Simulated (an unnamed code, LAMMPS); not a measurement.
# Liquid (Rb,Cs)F at 1000 K (104 atoms): cost and accuracy of settings, part 3 of 3

Aim: see how far forces, energy, pressure and gap of liquid (Rb,Cs)F at 1000 K (104 atoms) move when the settings change, and what each change costs. A setting counts as converged where the r.m.s. difference of forces stays under 1 % of the r.m.s. force.

unnamed code; Kohn-Sham DFT, PBE, PAW (set soft_2), plane waves.

The cell: 41 Rb, 11 Cs and 52 F. The network of bonds at the start is that of the classical potential that made the cell. The ion parameters were fitted for water, not for melts. Only the Γ point is sampled in the main run, in a cell whose shortest periodic width is 15 Å. No spin–orbit coupling is included.

So far. Step 8 (Support functions low): Forces differ from the reference by 0.36 meV/Å r.m.s., 0.11 % of their size, well within a tolerance of 1 %; the energy by -3.8 meV/atom. It took 2.1 min and 16 cycles; the reference's time can't be set against it, since the two runs asked for unlike analyses. Step 9 (Cutoff 600 eV): Forces differ from the reference by 0.2 meV/Å r.m.s., 0.064 % of their size, well within a tolerance of 1 %; the energy by -2.6 meV/atom.

**11. The reference in detail**

With the settings judged, the reference run is read for its physics.

Length of the force by element:

```csv
element,coordination,atoms,mean length of the force (eV/Å),spread,least,most
Cs,all,11,0.570,0.189,0.305,0.910
F,all,52,0.439,0.203,0.0624,0.824
Rb,all,41,0.561,0.225,0.129,1.09
```

Löwdin charges by element (they lack the spilled electrons, 0.049 e an atom on average):

```csv
element,coordination,atoms,mean charge (e),spread,least,most
Cs,all,11,0.937,0.006,0.924,0.946
F,all,52,-0.792,0.0037,-0.800,-0.784
Rb,all,41,0.876,0.009,0.859,0.900
```

States in the cell by windows of 1 eV, zero at the Fermi level; the larger projections on atomic orbitals stand beside the total:

```csv
from (eV),to (eV),total,F p,Rb p,Cs p
-14,-11,0.0,0.0,0.0,0.0
-11,-10,4.5,0.0,4.4,0.1
-10,-9,97.7,0.9,95.9,0.2
-9,-8,132.2,1.6,129.2,0.5
-8,-7,20.2,0.4,11.5,8.1
-7,-6,36.8,1.0,0.6,34.8
-6,-5,20.6,1.0,0.2,19.2
-5,-3,0.0,0.0,0.0,0.0
-3,-2,14.0,13.2,0.1,0.3
-2,-1,141.7,135.4,1.3,0.6
-1,0,154.6,148.3,1.3,1.3
0,1,1.7,1.5,0.0,0.1
1,3,0.0,0.0,0.0,0.0
3,4,2.4,0.0,0.0,0.0
4,5,19.2,0.7,0.3,0.1
```

The curve was stored every 0.10 eV, coarse against its broadening of 0.08 eV, so these counts are rough.

With fixed occupations the program's Fermi level is the highest filled level; weight inside the gap is the broadening of levels at its edges.

Between -26 and -14 eV lie 208 more states.

The levels nearest the highest filled one (over half full), pooled over k-points and spins:

```csv
level less the highest filled one (eV),occupation
-0.227,2
-0.203,2
-0.181,2
-0.149,2
-0.0413,2
0,2
3.43,0
4.05,0
4.29,0
4.30,0
4.42,0
4.57,0
```

Electrostatic potential energy in the ac plane at fractional y = 0.297, with atoms of Rb and Cs and F within 0.2 Å of it. With pseudopotentials it is smooth inside the atoms' cores, unlike the true potential.

Ten even steps from '0' (-37 eV) to '9' (8 eV), each cell a mean:
```
999999999999999999999999988899999999999999
899999999999999999999999999888888999999977
299999999999999999999999999877778999999600
699999999999999999999999999987788999999853
999999999999999999999999999999999999999999
899999999999999999999999984259999999999988
358899999999999999999999961028999999998742
016899999889999999988888998799999999987300
037899999999999999986446899988778899998510
789999999999999999986446788862002689999887
999999999999999999998888888840000589999999
999999999999999999999999999874224799987999
999999999999888999999999999998888999999999
999999999998755789999999999999999999999999
999999999987511478999988889999998778899999
999999999998755789999862237899874333578999
999999999999988899998720004899853343368999
988888999999998899999863247899864333478999
998888999998866678999888888999988767889999
999999999986433347899988888999999999999999
999999999985333336899887545789999999999999
999999999987533357899873000278999999888899
999999999998887889999873000278999998888889
998889999999999999999987655789999998888889
```
Columns run along a (14.8 Å; values clipped at the 3rd and 97th percentile), rows up along c (14.8 Å). Atoms in or near the plane, at fractional coordinates: Rb at (0.73, 0.56), Rb at (0.99, 0.67), Rb at (0.60, 0.08), Cs at (0.81, 0.30), F at (0.64, 0.73), F at (0.98, 0.88).

Valence density in the ac plane at fractional y = 0.297, with atoms of Rb and Cs and F within 0.2 Å of it. It is the smooth field of the valence electrons, not physical close to the nuclei.

Values in units of 1e0 e/Å³, 13 rows by 16 columns, each cell a mean:
```
0.2 0.0 0.0 0.0 0.0 0.0 0.0 0.0 0.0 0.0 0.1 0.1 0.0 0.0 0.1 0.4
1.4 0.0 0.0 0.0 0.1 0.1 0.0 0.0 0.0 0.0 0.1 0.4 0.1 0.0 0.2 5.3
0.1 0.0 0.0 0.0 0.1 0.0 0.0 0.0 0.0 0.1 0.7 0.1 0.0 0.0 0.0 0.2
0.8 0.1 0.0 0.0 0.0 0.0 0.0 0.0 0.0 0.9 5.8 0.4 0.0 0.0 0.1 1.0
1.3 0.1 0.0 0.0 0.0 0.0 0.0 0.3 0.7 0.2 0.2 0.4 0.2 0.0 0.2 1.5
0.1 0.0 0.0 0.0 0.0 0.0 0.1 0.2 0.5 0.1 0.4 1.8 1.3 0.1 0.4 0.2
0.0 0.0 0.0 0.0 0.0 0.1 0.0 0.0 0.0 0.0 0.1 0.6 0.4 0.1 0.7 0.1
0.0 0.0 0.0 0.0 0.4 0.9 0.2 0.0 0.0 0.1 0.0 0.0 0.1 0.1 0.0 0.0
0.0 0.0 0.1 0.3 0.3 0.6 0.1 0.1 0.8 1.4 0.2 0.1 0.7 0.8 0.2 0.0
0.0 0.2 0.1 0.3 0.1 0.1 0.0 0.0 0.6 1.0 0.2 0.1 0.8 0.8 0.2 0.0
0.1 0.2 0.1 0.0 0.5 0.8 0.5 0.0 0.0 0.1 0.1 0.0 0.1 0.1 0.0 0.0
0.1 0.2 0.0 0.0 0.5 0.8 0.5 0.0 0.3 1.5 0.9 0.1 0.0 0.0 0.1 0.0
0.1 0.1 0.0 0.0 0.0 0.1 0.0 0.0 0.2 1.2 0.7 0.0 0.0 0.1 0.2 0.1
```
Columns run along a (14.8 Å), rows up along c (14.8 Å). Atoms in or near the plane, at fractional coordinates: Rb at (0.73, 0.56), Rb at (0.99, 0.67), Rb at (0.60, 0.08), Cs at (0.81, 0.30), F at (0.64, 0.73), F at (0.98, 0.88).

Mean Löwdin charges: Cs +0.94, F -0.79, Rb +0.88 e (they miss 0.61 % of the electrons, so they add up to more than the cell's charge).

**12. Distances and neighbours**

Bonds and neighbours are counted at the geometry of the runs.

Density 3.04 g/cm³, 31.23 Å³ an atom.

g(r), total and by pair (bins of 0.2 Å):

```csv
r (Å),total,F-F,F-Rb,F-Cs,Rb-Rb,Rb-Cs,Cs-Cs
2.40,0.12,0.00,0.30,0.00,0.00,0.00,0.00
2.60,1.49,0.00,3.33,1.62,0.00,0.00,0.00
2.80,2.60,0.00,5.07,5.71,0.00,0.00,0.00
3.00,1.41,0.00,2.83,2.50,0.16,0.00,0.00
3.20,0.82,0.27,1.25,2.26,0.15,0.00,0.00
3.40,0.85,0.91,0.90,0.79,0.80,0.74,0.00
3.60,0.88,1.24,0.47,0.69,1.30,1.34,0.00
3.80,0.92,1.51,0.20,0.31,1.18,2.37,4.38
4.00,1.07,1.55,0.45,0.29,2.09,1.58,1.32
4.20,1.36,2.33,0.34,0.77,2.08,2.58,2.45
4.40,0.80,1.09,0.44,0.36,1.50,1.02,0.00
4.60,0.81,1.31,0.40,0.42,1.23,0.95,1.04
4.80,0.92,1.45,0.68,0.70,0.81,1.12,0.00
5.00,0.93,0.99,0.73,1.07,0.99,1.25,1.73
5.20,0.95,1.02,0.78,0.67,1.30,1.38,0.00
5.40,1.04,1.48,0.93,0.70,1.00,0.89,0.00
5.60,1.03,0.77,1.14,1.08,0.74,1.74,1.35
5.80,0.98,0.63,1.15,1.07,0.77,1.36,1.90
6.00,1.11,0.63,1.66,1.69,0.56,0.40,0.00
6.20,1.09,0.67,1.50,1.48,0.92,0.45,0.00
6.40,1.15,0.70,1.61,1.60,0.60,0.77,1.04
6.60,0.95,0.89,1.22,0.77,0.71,0.60,0.00
6.80,1.04,0.85,1.18,1.47,0.80,0.93,0.92
7.00,0.98,0.86,0.98,1.25,0.97,0.82,2.17
7.20,0.86,0.77,0.81,0.83,1.13,0.94,0.81
```

Bonds by pair of elements; cutoffs follow the first minimum of g(r), held within bounds set by covalent radii, and pairs that aren't listed don't count as bonded:

```csv
pair A-B,cutoff (Å),bonds,mean length (Å),spread (Å),shortest (Å),B about A,A about B
F-Rb,3.68,195,2.93,0.277,2.45,3.75,4.76
F-Cs,3.52,49,2.95,0.21,2.56,0.942,4.46
```

The cutoff for F-Cs falls short of the minimum of g(r), so counts run low and odd coordinations can be artefacts.

How many atoms have how many bonded neighbours:

```csv
element,mean,3,4,5,6,7
Cs,4.46,1,5,4,1,0
F,4.69,2,20,23,6,1
Rb,4.76,3,10,22,6,0
```

Bond angles (no mean is given where the spread exceeds 20°):

```csv
angle,count,mean (°),spread (°)
F-Rb-F,379,-,-
Rb-F-Rb,296,-,-
Cs-F-Rb,154,-,-
F-Cs-F,88,-,-
Cs-F-Cs,17,-,-
```

Bond length by coordination (bonds to H left out):

```csv
element,coordination,atoms,mean bond length (Å)
Cs,3,1,3.01
Cs,4,5,2.86
Cs,5,4,3
Cs,6,1,3.09
F,3,2,2.81
F,4,20,2.84
F,5,23,2.97
F,6,6,3.03
F,7,1,3.02
Rb,3,3,2.8
Rb,4,10,2.87
Rb,5,22,2.93
Rb,6,6,3.04
```

First main peaks of g(r), for some of the pairs, lie near 4.2 Å (F-F), 2.7 Å (F-Rb) and 2.8 Å (F-Cs).

Local excerpt of 12 atoms (numbers count through the whole input) about Rb37, which bears the longest force; x, y, z are measured from there.

```csv
atom,x,y,z,distance (Å),bonds,Löwdin charge (e),Fx,Fy,Fz (eV/Å)
Rb37,0.00,0.00,0.00,0.00,4,0.88,-0.99,-0.45,0.09
F84,1.55,1.95,0.41,2.52,4,-0.79,0.37,-0.01,0.08
F96,1.18,-1.40,-1.85,2.61,5,-0.79,0.57,0.30,-0.43
F91,-1.63,-2.37,0.20,2.88,5,-0.79,0.42,0.09,0.43
F63,-2.12,0.95,2.14,3.16,5,-0.79,0.65,-0.12,-0.32
Cs44,0.72,2.04,3.15,3.82,5,0.94,-0.83,0.37,0.11
Rb23,1.02,1.02,-3.74,4.01,4,0.89,-0.11,0.01,-0.08
Rb5,3.15,-0.71,2.39,4.01,4,0.89,0.36,-0.43,-0.37
Cs48,0.50,-3.92,-0.97,4.07,4,0.94,0.04,0.59,0.28
Rb29,0.10,4.16,-0.06,4.16,5,0.86,0.56,-0.32,-0.33
F77,1.81,-3.07,2.28,4.24,4,-0.80,-0.05,0.00,-0.03
F73,-3.59,1.79,-1.58,4.31,3,-0.80,0.42,0.49,-0.32
```

The column of bonds counts only the pairs F-Rb within 3.68 Å, F-Cs within 3.52 Å; other neighbours, such as metal atoms beside each other in a compound, aren't counted, and periodic images can show an atom twice.

**13. Summary of results**

* free energy per atom: -2293.1283 eV/atom
* pressure: -0.2134 GPa
* r.m.s. force component: 0.3159 eV/Å
* gap (highest filled to lowest empty level): 3.426 eV
* wall time of the 7 DFT runs: 9.4 min

In words: Tightening the reference moves its forces by 0.064 % with a cutoff of 600 eV and 0.024 % with the k-mesh 2×2×2, within the tolerance. Of the other numerical variants, support functions medium (0.089 %), support functions low (0.11 %) and cutoff 350 eV (0.70 %) stay within 1 % of the reference. The change to functional LDA moves the forces by 104 meV/Å r.m.s. (33 %). At 104 atoms the fastest of the runs at a preset level, support functions low, takes roughly 6.2 times the time of plane waves (whose run also made extra analyses, so the like-for-like ratio is larger), in 16 SCF cycles against 9. Differences between support functions and plane waves include what basis error the plane-wave run still has.

Between filled and empty levels lie 3.43 eV (at Γ alone); a semilocal functional tends to put such gaps too low. In a disordered cell it changes from sample to sample and from frame to frame.

**Limits.** The force components of 0.32 eV/Å r.m.s. hold both thermal displacement and the mismatch between the potential that made the cell and DFT. The pressure of a single frame lacks the kinetic term.

Measured cost of this study's runs, whether or not they are used above (Cs11Rb41F52, 104 atoms), on shared hosts:

| program | run | level | k-mesh | cutoff | hardware | wall time |
| --- | --- | --- | --- | --- | --- | --- |
| unnamed code | SCF and DOS | PBE | 1×1×1 | 420 eV | 8 threads of Intel Xeon Platinum 8488C (Sapphire Rapids) | 21 s |
| unnamed code | SCF and DOS | LDA | 1×1×1 | 420 eV | 8 threads of Intel Xeon Platinum 8488C (Sapphire Rapids) | 21 s |
| unnamed code | SCF and DOS | PBE, medium-accuracy support functions | 1×1×1 | 631 eV | 8 threads of Intel Xeon Platinum 8488C (Sapphire Rapids) | 2.6 min |
| unnamed code | SCF and DOS | PBE | 2×2×2 | 420 eV | 8 threads of Intel Xeon Platinum 8488C (Sapphire Rapids) | 3.2 min |
| unnamed code | SCF and DOS | PBE | 1×1×1 | 350 eV | 8 threads of Intel Xeon Platinum 8488C (Sapphire Rapids) | 15 s |
| unnamed code | SCF and DOS | PBE, low-accuracy support functions | 1×1×1 | 420 eV | 8 threads of Intel Xeon Platinum 8488C (Sapphire Rapids) | 2.1 min |
| unnamed code | SCF and DOS | PBE | 1×1×1 | 600 eV | 8 threads of Intel Xeon Platinum 8488C (Sapphire Rapids) | 31 s |

[Logs are printed without paths, hosts, clocks, repeated set-up lines and the standing remarks that a program may print on its own settings, such as how far it seeks lower states.]

[Hosts, paths, dates, database ids (printed as entryN), source tags and the programs' standing remarks are cut or masked in the printed files.]
